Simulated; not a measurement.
# Quasiparticle gap of Ge5F2 (fluorine-terminated (110) film, 5 layers), part 2 of 2

How far does one-shot GW move the PBEsol gap of Ge5F2 (fluorine-terminated (110) film, 5 layers)?

PBEsol, then G0W0 on it, plane waves, PAW. Known limits of the many-body steps: not at the basis limit; coarse mesh for a sheet; no spin-orbit coupling.

So far. Step 3 (Bands along the symmetry lines): The gap is indirect, with the least direct gap 0.015 eV higher.

### Step 4. The quasiparticle correction

G0W0 replaces the xc potential by the self-energy, built once from these orbitals. Only a window of levels is corrected, while the sums run over the empty bands that the input names. This step takes PAW set soft_1 files.

This step: G0W0 on PBEsol, plane waves, PAW; PAW set soft_1.

input.yaml

```yaml
crystal:
  lattice:
    - [4.000810168, 0.0, 0.0]
    - [0.0, 5.658, 0.0]
    - [0.0, 0.0, 44.8]
  atoms:
    - { symbol: Ge, position: [0.0, 0.0034739222, 0.4107775823] }
    - { symbol: Ge, position: [0.0, 0.7500228169, 0.4553454924] }
    - { symbol: Ge, position: [0.5, 0.4999771831, 0.4553454924] }
    - { symbol: Ge, position: [0.5, 0.2465260778, 0.4107775823] }
    - { symbol: Ge, position: [0.0, 0.0002228646, 0.5] }
    - { symbol: Ge, position: [0.0, 0.7500228169, 0.5446545076] }
    - { symbol: Ge, position: [0.5, 0.4999771831, 0.5446545076] }
    - { symbol: Ge, position: [0.5, 0.2497771354, 0.5] }
    - { symbol: Ge, position: [0.0, 0.0034739222, 0.5892224177] }
    - { symbol: Ge, position: [0.5, 0.2465260778, 0.5892224177] }
    - { symbol: F, position: [0.0, 0.8185065345, 0.3796490739] }
    - { symbol: F, position: [0.5, 0.4314934655, 0.3796490739] }
    - { symbol: F, position: [0.0, 0.8185065345, 0.6203509261] }
    - { symbol: F, position: [0.5, 0.4314934655, 0.6203509261] }
  periodic: [true, true, false]
kpoints:
  mp_grid: { grid: [4, 4, 1] }
hamiltonian:
  xc: pbesol
  pseudopotentials: { kind: paw, paw: { folder: soft_1 }, xc_functional: pbe }
scf:
  occupations: { method: fixed }
  convergence: { dr2_threshold: 1.0e-10 }
gw:
  n_empty_bands: 1495
  ecut_chi: 75.0
  qp_bands: [v4, c4]
  qp_kpoints: band_edges
  screening: { model: contour_deformation }
```

Launch:

```console
> dft run input.yaml --threads 3 --pin off --max-ram 92160MiB --backend cuda --events-out ev --progress --plain --runs-dir out --devices 1 --max-vram 13GiB
```

Numbers of over 12 decimals in the logs are rounded to 6 here.

Output:

```text
GPUs: using 1 of 1 available (devices: 1).
[...]
GPU FFT provider: cuFFT
GPU libraries: cuBLAS 13.8.2, cuFFT 12.4.0, cuSOLVER 12.3.4
Crystal: 14 atoms, lattice volume = 1014.119 Å³
Basis set: ecut = 420 eV, 19939 PW (Γ)
Bands: 101, of which v1, the nominal top of the filled ones, is band 84 counted from 1 (83 counted from 0)
Symmetry: 8 space group operations
[...]
k-points: 9 of 16
[...]
GPU buffer pool allocated for 324000 grid points (all kernels)
[...]
SCF iter   1: F=—  HF=-45738.885579 eV  |F-HF|=—  |Δ(HF+E_count)|=         —  Δρ=3.48e-2  dr2=1.21e1  ethr=3.10e-3  ⟨swp⟩=5.7  Hψ=3649  notcnv=0  defer=126
[...]
SCF iter  13: F=-45735.950281 eV  HF=-45735.950281 eV  |F-HF|=1.09e-10  |Δ(HF+E_count)|=  4.37e-11  Δρ=7.18e-8  dr2=3.63e-11  ethr=1.00e-12  ⟨swp⟩=17.8  Hψ=5794  notcnv=0
SCF 1 converged in 13 iterations: F = -45735.950281 eV  dr2 = 3.63e-11
[...]
the band table was solved once the SCF had ended and its energy, with any forces and stress, was formed, with the checks that follow a solve (4458 applications of the Hamiltonian). They found nothing against the state; the energy, forces and stress were not computed again (output.eigenvalues in the input reference)
[...]
WARN: eigensolver did not converge (k=6): 2 band(s) unlocked after 6 eigensolves, warm-restarted (20 sweeps on the last) at ethr=2.66e-11 eV (storage-precision floor; scheduled 1.00e-12 eV) (lowest unlocked band 1582, counted from 0; max residual 3.43e-4 eV among the unlocked bands, 3.43e-4 eV over every band; other slots of this pass that fall short are told together in one closing line; warning suppressed until the next SCF loop or pass starts)
G₀W₀ screening: q 1/9
[... further progress lines ...]
SCF converged after 13 iterations
Free energy (F): -45735.950281 eV
[...]
Internal energy: -45735.950281 eV  (E = F + TS)
E sigma→0 (E₀):  -45735.950281 eV
Fermi energy:    -6.727724 eV
[...]
--- Band table (eV; the first three rows and the last of 9) ---
  k-point 0: bands = [... 80 lower, -7.7864, -7.7564, -7.0490, -6.7277, -6.1668, -5.8090, -5.2625, -4.9027, ... 13 higher]
  k-point 1: bands = [... 80 lower, -7.7739, -7.7632, -7.3546, -7.3074, -6.1161, -5.7290, -5.5329, -5.1460, ... 13 higher]
  k-point 2: bands = [... 80 lower, -8.1985, -8.1133, -7.6796, -7.5809, -6.1183, -6.0849, -5.4622, -5.2162, ... 13 higher]
  k-point 8: bands = [... 80 lower, -8.4034, -8.4034, -8.3633, -8.3633, -5.7586, -5.7586, -4.0785, -4.0785, ... 13 higher]
  ° read free of the cell's end (the report's vacuum.weakly_bound_levels)
--- G₀W₀: contour deformation, 7 samples at zero and on the imaginary axis and 1 off it, 16 q-points, 1495 empty bands' worth ---
  eigenvalues of the whole cell's RPA ε∞ on this k-mesh (on a slab, of 1 + 4πα/V) = 1.2248, 3.9033, 25.1481; static W/v taken at q = 0 is 0.270690
  band pass: the eigensolver left bands unlocked in 1 slot; of largest residual, k=6: 1 band unlocked, the lowest band 1583 (counted from 1), max residual 1.67e-4 eV over all its bands; `*` marks the rows of those k-points, and any row can be off: every row's sums read bands of every k-point
  bands read: the sum over 1579 bands ends inside a degenerate multiplet in 3 slots, whose members it reads at an even weight; the widest, k=6: bands 1579 to 1580 (counted from 1) at 1/2 each
  gw.qp_kpoints: band_edges: 6 of 9 stored k-points solved, in 1 pass; an edge of the gap read off the rows below is read off those points alone
    valence top: of the k-points left out ik 4 came nearest to being solved in a further pass, in band 84 (counted from 1, as in the quasiparticle table): it holds the edge there only if its correction is more favourable than any solved in that band by at least 1.131 eV; those differ by 0.102 eV
    conduction bottom: of the k-points left out ik 4 came nearest to being solved in a further pass, in band 85 (counted from 1, as in the quasiparticle table): it holds the edge there only if its correction is more favourable than any solved in that band by at least 0.517 eV; those differ by 0.469 eV
  `?` marks the rows in doubt; gw_qp.tsv's column doubts and the gw_qp event give each row's grounds
    ik  band        ε_KS         Σx   Σc(E_QP)       V_xc       Z   E_QP_lin       E_QP  E_QP is
     0    81     -7.7864   -14.7303     0.7785   -13.7682  0.6856    -7.9743    -7.9700  root
     0    82     -7.7564   -17.1361     1.8095   -14.9848  0.6881    -8.1220    -8.0982  root
     0    83     -7.0490   -16.9680     1.4482   -15.2237  0.6711    -7.3594    -7.3451  root
     0    84     -6.7277   -16.1402     1.0459   -14.8390  0.6874    -6.9934    -6.9831  root
     0    85     -6.1668   -13.9530    -3.3641   -17.9449  0.6901    -5.5161    -5.5390  root ?
     0    86     -5.8090    -7.3505    -3.7859   -11.2949  0.6942    -5.6472    -5.6506  root
     0    87     -5.2625    -7.6827    -3.8743   -11.7874  0.6877    -5.0441    -5.0322  root
     0    88     -4.9027    -8.0371    -3.7243   -11.9779  0.6879    -4.6793    -4.6862  root
     1    81     -7.7739   -16.4526     1.5994   -14.5456  0.6601    -8.0835    -8.0815  root
     1    82     -7.7632   -16.5187     1.3192   -14.9790  0.6811    -7.9906    -7.9838  root
     1    83     -7.3546   -16.6815     1.4967   -14.8789  0.6736    -7.6778    -7.6605  root
     1    84     -7.3074   -17.2311     1.6395   -15.2733  0.6740    -7.6448    -7.6257  root
     1    85     -6.1161    -9.6598    -3.4350   -13.3783  0.6936    -5.8192    -5.8327  root
     1    86     -5.7290   -10.7093    -3.5804   -14.6705  0.6858    -5.3257    -5.3482  root
     1    87     -5.5329    -8.2297    -3.7609   -12.1932  0.6930    -5.3241    -5.3302  root
     1    88     -5.1460    -8.6569    -3.8018   -12.7414  0.6673    -4.8584    -4.8633  root
     2    81     -8.1985   -15.4028     1.4905   -13.6313  0.6760    -8.4927    -8.4796  root
     2    82     -8.1133   -16.3336     1.4634   -14.6108  0.6784    -8.3833    -8.3727  root
     2    83     -7.6796   -18.2884     2.1447   -15.7768  0.6613    -8.0805    -8.0465  root
     2    84     -7.5809   -18.1513     2.0389   -15.7550  0.6666    -7.9650    -7.9383  root
     2    85     -6.1183   -10.7101    -3.1997   -14.1852  0.6909    -5.8307    -5.8430  root
     2    86     -6.0849   -10.7932    -3.4800   -14.6415  0.6932    -5.6879    -5.7166  root
     2    87     -5.4622    -9.2495    -3.6333   -13.1357  0.7550    -5.1758    -5.2093  root
     2    88     -5.2162    -8.0920    -3.6878   -11.9804  0.6795    -5.0110    -5.0156  root
     3    81     -8.9092   -18.2010     2.5419   -15.2569  0.6495    -9.3490    -9.3113  root
     3    82     -8.5350   -18.0437     2.2948   -15.3934  0.6620    -8.9175    -8.8906  root
     3    83     -8.4209   -15.7539     1.5245   -13.9397  0.6725    -8.7246    -8.7106  root
     3    84     -7.9937   -16.7390     1.5521   -14.9191  0.6774    -8.2726    -8.2616  root
     3    85     -5.6998    -8.3001    -3.5179   -12.0162  0.6938    -5.4963    -5.5017  root
     3    86     -5.2562    -8.3336    -3.6288   -12.1579  0.6789    -5.0590    -5.0608  root
     3    87     -4.5675   -11.5421    -3.8787   -15.8790  0.6774    -4.0521    -4.1093  root
     3    88     -4.3183    -8.0210    -3.9520   -12.2328  0.6775    -4.0490    -4.0585  root
     6    81     -9.0262   -18.8627     2.7684   -15.6754  0.6492    -9.4661    -9.4449  root *
     6    82     -9.0262   -18.8627     2.7684   -15.6754  0.6492    -9.4661    -9.4449  root *
     6    83     -8.5239   -17.2172     2.0187   -14.8655  0.6688    -8.8774    -8.8569  root *
     6    84     -8.5239   -17.2172     2.0187   -14.8655  0.6688    -8.8774    -8.8569  root *
     6    85     -5.3863    -8.4283    -3.5145   -12.1014  0.6937    -5.2242    -5.2276  root *
     6    86     -5.3863    -8.4283    -3.5145   -12.1014  0.6937    -5.2242    -5.2276  root *
     6    87     -5.2658    -7.9672    -3.6491   -11.7843  0.6953    -5.0941    -5.0978  root *
     6    88     -5.2658    -7.9672    -3.6491   -11.7843  0.6953    -5.0941    -5.0978  root *
     8    81     -8.4034   -17.6838     2.1121   -15.2366  0.6662    -8.7598    -8.7385  root
     8    82     -8.4034   -17.6838     2.1121   -15.2366  0.6662    -8.7598    -8.7385  root
     8    83     -8.3633   -15.9895     1.5003   -14.2106  0.6756    -8.6547    -8.6420  root
     8    84     -8.3633   -15.9895     1.5003   -14.2106  0.6756    -8.6547    -8.6420  root
     8    85     -5.7586   -11.1351    -3.3041   -14.7713  0.6916    -5.4065    -5.4265  root
     8    86     -5.7586   -11.1351    -3.3041   -14.7713  0.6916    -5.4065    -5.4265  root
     8    87     -4.0785    -9.8311    -4.0308   -14.2450  0.6758    -3.6640    -3.6955  root
     8    88     -4.0785    -9.8311    -4.0308   -14.2450  0.6758    -3.6640    -3.6955  root
```

Wall time 3 min (1 × NVIDIA H100 80GB HBM3 (shared by 6 runs) with 3 threads of AMD EPYC 7R13 (Zen 3), shared host); peak memory 9.7 GiB.

This step gave:

```yaml
bands_summed: 1579
plane_waves_in_the_screening_matrix: 1437
q_points_in_the_mesh: 16
g0w0_gap_on_the_mesh: 1.140 eV
k_of_the_valence_top: 0, 0, 0
k_of_the_conduction_bottom: 0, -0.5, 0
starting_gap_on_the_mesh: 0.5609 eV
z_at_the_valence_top: 0.6874
z_at_the_conduction_bottom: 0.6909
least_direct_g0w0_gap_on_the_computed_points: 1.332 eV
```

The gap on the mesh goes from 0.56 eV to 1.14 eV, a correction of +0.58 eV, though a band edge has moved to another state.

Limits: finite bands, cutoff and mesh; coarse mesh for a sheet; no spin-orbit coupling. v1 is the top filled band, c1 the lowest empty one. The levels before and after the correction (eV, zero at the valence-band top of each column):

```csv
,conduction bottom,valence top
Kohn-Sham,0.56,0.00
G0W0,1.14,0.00
```

```csv
,level,occupation,energy (eV)
Kohn-Sham,Γ v3,2,-1.029
Kohn-Sham,Γ v2,2,-0.321
Kohn-Sham,Γ v1,2,0.000
Kohn-Sham,Γ c1,0,0.561
Kohn-Sham,Γ c2,0,0.919
Kohn-Sham,Γ c3,0,1.465
Kohn-Sham,(0 -0.5 0) v3,2,-1.386
Kohn-Sham,(0 -0.5 0) v2,2,-0.952
Kohn-Sham,(0 -0.5 0) v1,2,-0.853
Kohn-Sham,(0 -0.5 0) c1,0,0.609
Kohn-Sham,(0 -0.5 0) c2,0,0.643
Kohn-Sham,(0 -0.5 0) c3,0,1.265
G0W0,Γ v3,2,-1.115
G0W0,Γ v2,2,-0.362
G0W0,Γ v1,2,0.000
G0W0,Γ c1,0,1.444
G0W0,Γ c2,0,1.332
G0W0,Γ c3,0,1.951
G0W0,(0 -0.5 0) v3,2,-1.390
G0W0,(0 -0.5 0) v2,2,-1.063
G0W0,(0 -0.5 0) v1,2,-0.955
G0W0,(0 -0.5 0) c1,0,1.140
G0W0,(0 -0.5 0) c2,0,1.267
G0W0,(0 -0.5 0) c3,0,1.774
```

The parts of the quasiparticle energy at the two band edges (eV; QP = start + Σx + Σc − Vxc):

```csv
run,edge,start,Σx,Σc,Vxc,Z,QP
G0W0,valence top,-6.73,-16.14,1.05,-14.84,0.69,-6.98
G0W0,conduction bottom,-6.12,-10.71,-3.20,-14.19,0.69,-5.84
```

 Where G0W0 reorders the edges (G0W0), the two states listed lie further apart at the start than the starting gap.

### Step 5. Spin-orbit coupling

The many-body steps leave out spin-orbit coupling, so its effect is taken from a two-component run, with twice the bands.

This step: DFT, PBEsol with spin-orbit coupling, plane waves, PAW; PAW set soft_1.

Changes to input.yaml since step 4:

```diff
@@ -22,14 +22,23 @@
 kpoints:
-  mp_grid: { grid: [4, 4, 1] }
+  mp_grid: { grid: [6, 4, 1] }
+  band_path:
+    path:
+      - [0.0, 0.0, 0.0]
+      - [0.5, 0.0, 0.0]
+      - [0.5, 0.5, 0.0]
+      - [0.0, 0.5, 0.0]
+      - [0.0, 0.1, 0.0]
+    npoints: 1
 hamiltonian:
   xc: pbesol
-  pseudopotentials: { kind: paw, paw: { folder: soft_1 }, xc_functional: pbe }
+  pseudopotentials: { kind: paw_fr, paw: { folder: soft_1 }, xc_functional: pbe }
 scf:
-  occupations: { method: fixed }
-  convergence: { dr2_threshold: 1.0e-10 }
-gw:
-  n_empty_bands: 1495
-  ecut_chi: 75.0
-  qp_bands: [v4, c4]
-  qp_kpoints: band_edges
-  screening: { model: contour_deformation }
+  occupations: { method: fermi_dirac, width: 0.02 }
+  n_extra_bands: 16
+magnetization:
+  noncollinear: true
+  spin_orbit: true
+output:
+  eigenvalues: true
+  forces: true
+  stress: true
```

Output:

```text
[...]
GPUs: using 1 of 1 available (devices: 1).
[...]
non-collinear run that drives no moment, with spin-orbit: no starting moment large enough to seed its density (crystal.atoms[].spin), no starting occupations that ask for one, no magnetisation constraint and no magnetic field, so the semilocal B_xc is pinned to zero
[...]
GPU FFT provider: cuFFT
GPU libraries: cuBLAS 13.8.2, cuFFT 12.4.0, cuSOLVER 12.3.4
Crystal: 14 atoms, lattice volume = 1014.119 Å³
Basis set: ecut = 420 eV, 19939 PW (Γ), exchange–correlation on 54×80×600 points (8 copies of the dense FFT grid, shifted against one another)
Bands: 184, of which v1, the nominal top of the filled ones, is band 168 counted from 1 (167 counted from 0)
Symmetry: 8 space group operations + 8 with time reversal
[...]
k-points: 12 of 24
Projection manifold: j_resolved (fully-relativistic pseudo-atomic orbitals)
[...]
GPU buffer pool allocated for 324000 grid points (all kernels)
[...]
SCF iter   1: F=—  HF=-45740.040513 eV  |F-HF|=—  |Δ(HF+E_count)|=         —  Δρ=3.46e-2  dr2=1.20e1  dr2_m=0.00e0 (ungated)  ethr=3.10e-3  |M|=0.00e0 ∫|m|=0.00e0 μB  |m|>n=0.0e0 m-floor=0.0e0 τ_xc=0.0e0  β_m=0.30  ⟨swp⟩=8.5  Hψ=7911  notcnv=0  defer=6
[...]
spin=Noncollinear: Resta preconditioning applied to the charge; magnetization (m_x, m_y, m_z) channels mix plain (no charge-response kernel on spin).
[...]
Internal energy: -45737.106680 eV  (E = F + TS)
E sigma→0 (E₀):  -45737.106680 eV
Entropy (-TS):   -0.000000 eV (-0.000 meV/atom)
Fermi energy:    -6.460913 eV
[...]
--- Forces (eV/Å), atoms counted from 1 ---
  atom   1  Ge    -0.00000000     0.00028423     0.00032437
  atom   2  Ge    -0.00000000    -0.00001730    -0.00131556
  atom   3  Ge     0.00000000     0.00001730    -0.00131556
  atom   4  Ge     0.00000000    -0.00028423     0.00032437
  atom   5  Ge    -0.00000000     0.00025360    -0.00000000
  atom   6  Ge    -0.00000000    -0.00001730     0.00131556
  atom   7  Ge     0.00000000     0.00001730     0.00131556
  atom   8  Ge     0.00000000    -0.00025360     0.00000000
  atom   9  Ge    -0.00000000     0.00028423    -0.00032437
  atom  10  Ge     0.00000000    -0.00028423    -0.00032437
  atom  11  F     -0.00000000    -0.00172460     0.00310475
  atom  12  F      0.00000000     0.00172460     0.00310475
  atom  13  F     -0.00000000    -0.00172460    -0.00310475
  atom  14  F      0.00000000     0.00172460    -0.00310475
  max |Σ_I F_I| component: 2.60e-18 eV/Å
--- 2D stress c σ (N/m, compression-positive) ---
        2.754013      -0.000000       0.000000
       -0.000000       0.865760       0.000000
        0.000000       0.000000       0.000000
  P = ½ c Tr σ = 1.8099 N/m
--- Band table (eV; the first three rows and the last of 12) ---
  k-point 0: bands = [... 164 lower, -7.0628, -7.0628, -6.7412, -6.7412, -6.1761, -6.1761, -5.8190, -5.8190, ... 12 higher]
  k-point 1: bands = [... 164 lower, -7.3663, -7.3663, -7.3144, -7.3144, -6.1249, -6.1249, -5.7385, -5.7385, ... 12 higher]
  k-point 2: bands = [... 164 lower, -7.6886, -7.6886, -7.5880, -7.5880, -6.1272, -6.1272, -6.0942, -6.0942, ... 12 higher]
  k-point 11: bands = [... 164 lower, -8.3386, -8.3386, -8.3386, -8.3386, -5.7717, -5.7717, -5.7717, -5.7717, ... 12 higher]
[key lines of the parts left out:]
SCF converged after 10 iterations
Magnetization: |M| = 0.0000 μB,  M = (+0.0000, +0.0000, +0.0000) μB
Free energy (F): -45737.106680 eV
```

Wall time 14 s (1 × NVIDIA H100 80GB HBM3 (shared by 6 runs) with 3 threads); peak memory 1.8 GiB; 24 s of CPU time.

This step gave:

| Quantity | Value |
| --- | --- |
| gap | 0.5491 eV |
| valence top at | Γ |
| conduction bottom at | k = (0.000, 0.100, 0.000) |
| least direct gap | 0.5651 eV |
| cell height | 44.8 Å |
| thickness between outer atoms | 10.78 Å |
| ionisation potential (top face) | 6.741 eV |
| electron affinity (top face) | 6.192 eV |

The gap is that of PBEsol.

With spin-orbit coupling the PBEsol gap goes from 0.550 eV to 0.549 eV, a change of −0.001 eV, read at the same corners and edge points and on the mesh. Added to the G0W0 gap, 1.140 eV, it gives 1.139 eV.

### Step 6. Results

```json
{
  "PBEsol gap": "0.55 eV, indirect (only 15 meV under the direct gap)",
  "G0W0 gap on the mesh": "1.14 eV, from k = Γ to k = (0.000, -0.500, 0.000)",
  "with the spin-orbit change": "1.14 eV",
  "GW settings": "4×4×1 mesh, 1495 empty bands, screening to 75 eV, PAW set soft_1 files",
  "known limits": "not at the basis limit; coarse mesh for a sheet"
}
```

What this shows: G0W0 changes the gap by +0.58 eV, from 0.56 eV to 1.14 eV on the mesh. The two states that bound the G0W0 gap shift by −0.26 and +0.28 eV on the run's own scale; in a sheet such absolute shifts are far from their band limit. G0W0 reorders the edges: its gap runs from Γ to (0.000, -0.500, 0.000), states that lie 0.61 eV apart in PBEsol. Like for like they move by +0.53 eV; the correction varies over the zone, so a rigid shift is only rough here. Z is 0.69 and 0.69 at the edges. The GW step took 3 min, about 15 times the 12 s of the PBEsol step. Bands and cutoff are finite, so the gap is not at the basis limit. The miss can reach some tenths of an eV and take either sign; the mesh is an error of its own. In a film the band edges may be surface states, so its gap need not approach the bulk's. At these cutoffs the gaps of films stand short of the band limit, often by tenths of an eV, while the trend with thickness is less touched. The mesh in the plane is coarse for a sheet; gap and any exciton binding can still move on denser ones.

[Paths, hosts, dates, memory and timing lines, banners, echoed tables and standing remarks are left out of the program output.]

[Logs are printed without paths, hosts, clocks, repeated set-up lines and the standing remarks that a program may print on its own settings, such as how far it seeks lower states.]

[Runs of the session that timed out or met a known fault of the program may be left out.]

[Cells called generated may have been cut or substituted from an entry of the Crystallography Open Database or the Materials Project.]

[Hosts, paths, dates, database ids (printed as entryN), source tags and the programs' standing remarks are cut or masked in the printed files.]
